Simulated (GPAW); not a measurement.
# Core-hole calculation of the N K edge in wurtzite (GaN)₁₋ₓ(InN)ₓ at x = 0, part 3 of 3

Aim: the N K edge in wurtzite (GaN)₁₋ₓ(InN)ₓ at x = 0, one member of a composition series.

GPAW 26.7.0; X-ray absorption from dipole matrix elements to empty bands, plane-wave PAW PBE.

So far. Step 5 (Spectrum with XCH, N atom 2): Main maxima below 24 eV (height): 5.4 eV (3.25), 11.0 eV (0.86) and 22.1 eV (1.03). A K edge sees empty p states on the absorber. Step 5 (Spectrum with XCH, N atom 2): The total-energy difference is 406.57 eV. One term is added: -7.82 eV, since the hole is spin-paired here and a spin-polarised one costs that much less in the free atom (computed apart). The photon energy is then 398.75 eV. The functional leaves an error of a few eV in such absolute values.

## 7. Spectrum with XCH, Ga atom 1

The holes are 5.2 Å apart. The excited electron is kept in the cell, where it fills the lowest empty states and screens the hole. After the field has converged, empty bands are computed with the density fixed and the dipole matrix elements are summed.

The absorber has 4 N at 1.95 Å (tetrahedral).

The input, xas.py:

```python
import numpy as np
from ase import Atoms
from ase.parallel import parprint, paropen
from gpaw import GPAW, PW, FermiDirac, Mixer, MixerDif, setup_paths
from gpaw.test import gen
setup_paths.insert(0, '.')
gen('Ga', name='fch1s', xcname='PBE', corehole=(1, 0, 1), write_xml=True)
from gpaw.mpi import world
world.barrier()

atoms = Atoms('GaNGaNGaNGaNGaNGaNGaNGaN',
    cell=[[6.378, 0, 0],
     [0, 5.52351, 0],
     [0, 0, 5.185]],
    scaled_positions=[[0, 0.9999918, 0.0004548],
     [0, 0.3332985, 0.1231778],
     [0, 0.3333411, 0.5004343],
     [0, 0.0000345, 0.6235841],
     [0.2500049, 0.5000011, 0.0004471],
     [0.2500413, 0.8332989, 0.1231757],
     [0.2500051, 0.8333319, 0.5004269],
     [0.2500416, 0.5000342, 0.6235801],
     [0.5, 0.0000108, 0.00044],
     [0.5, 0.3332992, 0.1231772],
     [0.5, 0.3333222, 0.50042],
     [0.5, 0.0000339, 0.6235804],
     [0.7499951, 0.5000011, 0.0004471],
     [0.7499587, 0.8332989, 0.1231757],
     [0.7499949, 0.8333319, 0.5004269],
     [0.7499584, 0.5000342, 0.6235801]],
    pbc=True)
atoms.calc = calc = GPAW(legacy_gpaw=True, mode=PW(500, force_complex_dtype=True), xc='PBE', setups={0: 'fch1s'},
    kpts={'size': (3, 3, 3), 'gamma': True}, occupations=FermiDirac(0.04),
    charge=-1, mixer=Mixer(0.1, 5, 50), maxiter=150,
    convergence={'density': 0.0001, 'eigenstates': 1e-6}, txt='scf.txt')
energy = atoms.get_potential_energy() + calc.get_reference_energy()
ef = calc.get_fermi_level()
out = dict(energy=energy, fermi=ef, forces=atoms.get_forces().tolist())
parprint(f'all-electron energy {energy:.4f} eV, Fermi level {ef:.4f} eV')
ev = np.array([[calc.get_eigenvalues(k, s) for k in range(len(calc.get_ibz_k_points()))] for s in range(calc.get_number_of_spins())])
out['homo'], out['lumo'], out['counts'] = ev[ev < ef].max(), ev[ev > ef].min(), sorted(set((ev < ef).sum((0, 2)).tolist()))
out['filled'] = (ev[:, 0] < ef).sum(1).tolist()

from ase.units import Ha
from gpaw.xas import dipole_matrix_elements
nb = int(calc.get_number_of_electrons() / 2) + 95
top, nb = nb, nb + 8 + nb // 12
nscf = calc.fixed_density(kpts={'size': (4, 4, 4), 'gamma': True}, nbands=nb,
    convergence={'bands': top, 'eigenstates': 5e-3}, maxiter=60, txt='nscf.txt')
cell = atoms.cell.array
ops = [cell.T @ U.T @ np.linalg.inv(cell.T) for U in nscf.wfs.kd.symmetry.op_scc]
filled = [32]  # bands filled in the ground state, by spin
E = np.arange(-6, 30, 0.1)
fwhm = np.interp(E, [4, 25], [1.82, 3.5])
Y, X, zero, highest = 0, 0, 1e9, 1e9
for spin in range(nscf.get_number_of_spins()):
    wfs = nscf.wfs
    mine = wfs.bd.get_slice()  # this rank's bands
    A = dipole_matrix_elements(wfs.setups[0])
    eps = np.zeros((wfs.kd.nibzkpts, nb))
    d = np.zeros((3, A.shape[1], wfs.kd.nibzkpts, nb), complex)
    for kpt in wfs.kpt_u:
        if kpt.s == spin and 0 in kpt.P_ani:
            eps[kpt.k, mine] = kpt.eps_n * Ha
            d[:, :, kpt.k, mine] = (kpt.weight * wfs.nspins / 2) ** 0.5 * np.inner(A, kpt.P_ani[0])
    world.sum(eps)
    world.sum(d)
    T = np.einsum('amkn,bmkn->abkn', d, d.conj()).real
    T = sum(np.einsum('ai,ijkn,bj->abkn', R, T, R) for R in ops) / len(ops)
    empty = np.ones_like(eps, bool) & (np.arange(nb) >= filled[spin])
    zero, highest = min(zero, eps[empty].min()), min(highest, eps[:, top - 1].min())
    lines = [(eps, T, empty)] if spin == 0 else lines + [(eps, T, empty)]
for eps, T, empty in lines:
    f = np.einsum('aakn->akn', T).reshape(3, -1)
    x = eps.ravel() - zero
    w = np.interp(x, E, fwhm) / 2.35482
    g = np.exp(-0.5 * ((E[:, None] - x) / w) ** 2) / (w * (2 * np.pi) ** 0.5)
    Y = Y + (f * empty.ravel()) @ g.T
    X = X + (f * ~empty.ravel()) @ g.T
out.update(E=E.round(2).tolist(), xas=Y.tolist(), xes=X.tolist(), zero=zero, valid=highest - zero, nk=len(eps), nb=nb)
for i in range(0, len(E), 10):
    parprint(f'{E[i]:7.2f}', *(f'{v:10.3e}' for v in Y[:, i]))
import json
with paropen('out.json', 'w') as f:
    json.dump(out, f)
```

On the command line:

```sh
$ OMP_NUM_THREADS=1 mpirun -n 4 gpaw python xas.py
```

Numbers of over 12 decimals in the logs are rounded to 6 here.

Output:

```text
Input parameters:
  charge: -1
  convergence: {density: 0.0001,
                eigenstates: 1e-06}
  kpts: {gamma: True,
         size: (3, 3, 3)}
  maxiter: 150
  mixer: {backend: pulay,
          beta: 0.1,
          method: separate,
          nmaxold: 5,
          weight: 50}
  mode: {ecut: 500.0,
         force_complex_dtype: True,
         name: pw}
  occupations: {fixmagmom: False,
[...]
*p    :     0.585016
*d    :     0.000000
--------------------------------

Diagonalizing with gridspacing h=0.050

state   all-electron     PAW
-------------------------------
4s:      -0.719303    -0.719529
4p:      -0.414984    -0.415179
*d:                   -0.111571
*f:                   -0.022852
-------------------------------
all-electron energy -424620.5932 eV, Fermi level 10.3820 eV
[...]
28.00  1.275e-07  1.281e-07  1.284e-07
  29.00  1.204e-07  1.210e-07  9.792e-08
[key lines of the parts left out:]
Converged after 19 iterations.
Dipole moment: (-0.000000, 4.697883, -6.084228) |e|*Ang
Free energy:    -98.892959
Fermi level: 10.38201
```

The job ended after 95 s (4 MPI ranks of Intel Xeon Platinum 8259CL at 2.50GHz (Skylake/Cascade Lake), shared host; peak memory 0.41 GiB).

The Ga K spectrum, Ga atom 1, excited-electron core hole (neutral cell) (energy from the bottom of the conduction band, which holds the excited electron; intensity scaled to a mean of 1 over the first 20 eV; polarised curves are means over the symmetry-equivalent atoms):

```
E (eV)  isotropic  ε ⊥ c  ε ∥ c
  -2.0       0.00   0.00   0.00
  -1.4       0.00   0.00   0.00
  -0.8       0.00   0.00   0.00
  -0.2       0.00   0.00   0.00
   0.4       0.01   0.01   0.01
   1.0       0.06   0.06   0.07
   1.6       0.22   0.22   0.21
   2.2       0.54   0.55   0.51
   2.8       0.92   0.94   0.87
   3.4       1.14   1.16   1.11
   4.0       1.13   1.11   1.16
   4.6       1.05   0.96   1.25
   5.2       1.11   0.92   1.48
   5.8       1.27   1.04   1.73
   6.4       1.48   1.28   1.89
   7.0       1.76   1.69   1.90
   7.6       2.02   2.17   1.72
   8.2       2.04   2.39   1.35
   8.8       1.78   2.17   1.00
   9.4       1.44   1.73   0.85
  10.0       1.21   1.35   0.92
  10.6       1.11   1.12   1.10
  11.2       1.06   0.98   1.21
  11.8       0.96   0.85   1.18
  12.4       0.83   0.73   1.05
  13.0       0.71   0.61   0.89
  13.6       0.62   0.54   0.78
  14.2       0.58   0.51   0.74
  14.8       0.60   0.53   0.76
  15.4       0.67   0.59   0.84
  16.0       0.76   0.67   0.94
  16.6       0.85   0.75   1.04
  17.2       0.93   0.84   1.11
  17.8       1.00   0.94   1.13
  18.4       1.05   1.03   1.09
  19.0       1.06   1.10   0.99
  19.6       1.03   1.12   0.86
  20.2       0.98   1.09   0.76
  20.8       0.93   1.04   0.70
  21.4       0.89   0.99   0.69
  22.0       0.85   0.93   0.68
  22.6       0.81   0.87   0.69
  23.2       0.78   0.82   0.70
  23.8       0.76   0.77   0.74
  24.4       0.77   0.74   0.81
  25.0       0.79   0.73   0.89
```

Main maxima below 24 eV (height): 3.6 eV (1.16), 8.0 eV (2.07) and 18.8 eV (1.07). 

The energy difference (zero at 10403 eV) isn't read as a photon energy: for so heavy an absorber the terms left out (the hole's spin, the functional's error) amount to tens of eV or more.

## 8. What came out

```
absorber and edge                               : N K, atom 2 of the ground-state input (counted from 1)
surroundings                                    : 3 Ga at 1.95 Å and 1 Ga at 1.96 Å (tetrahedral)
highest intensity below 16 eV                   : 5.4 eV above the zero, height 3.25
photon energy of the zero, with the added terms : 398.8 eV (raw 406.6 eV; uncertain by a few eV)
```

**Reading.** The N K edge of atom 2, with 3 Ga at 1.95 Å and 1 Ga at 1.96 Å (tetrahedral), has its highest intensity of the first 16 eV at 5.4 eV above the zero, near 404 eV in photon energy (uncertain by a few eV), 3.3 times the mean level of the first 20 eV (Gaussian full width 0.9 eV up to 4 eV, rising linearly to 3.5 eV at 25 eV). At the N K edge of atom 2 polarisation matters most near 5.4 eV, where the curves differ by 1.1 on this scale. The holes are only 5.2 Å apart, so the shape is probably not converged with cell size; no larger cell was run here. The mesh is coarse (0.30 Å⁻¹ between points), so small maxima may be mesh ripples.

[Banner, clock and machine lines of the logs are left out without a mark of their own.]

[Logs are printed without paths, hosts, clocks, repeated set-up lines and the standing remarks that a program may print on its own settings, such as how far it seeks lower states.]

[Hosts, paths, dates, database ids (printed as entryN), source tags and the programs' standing remarks are cut or masked in the printed files.]

[Lists of maxima count a maximum above −3 eV only where it reaches 4 % of the highest in the window and stands out from its surroundings by 2 % of it (1.5 % where it reaches 55 %); shoulders and weaker maxima are passed over, and of the rest the first, up to two pre-edge ones and the few strongest are named.]
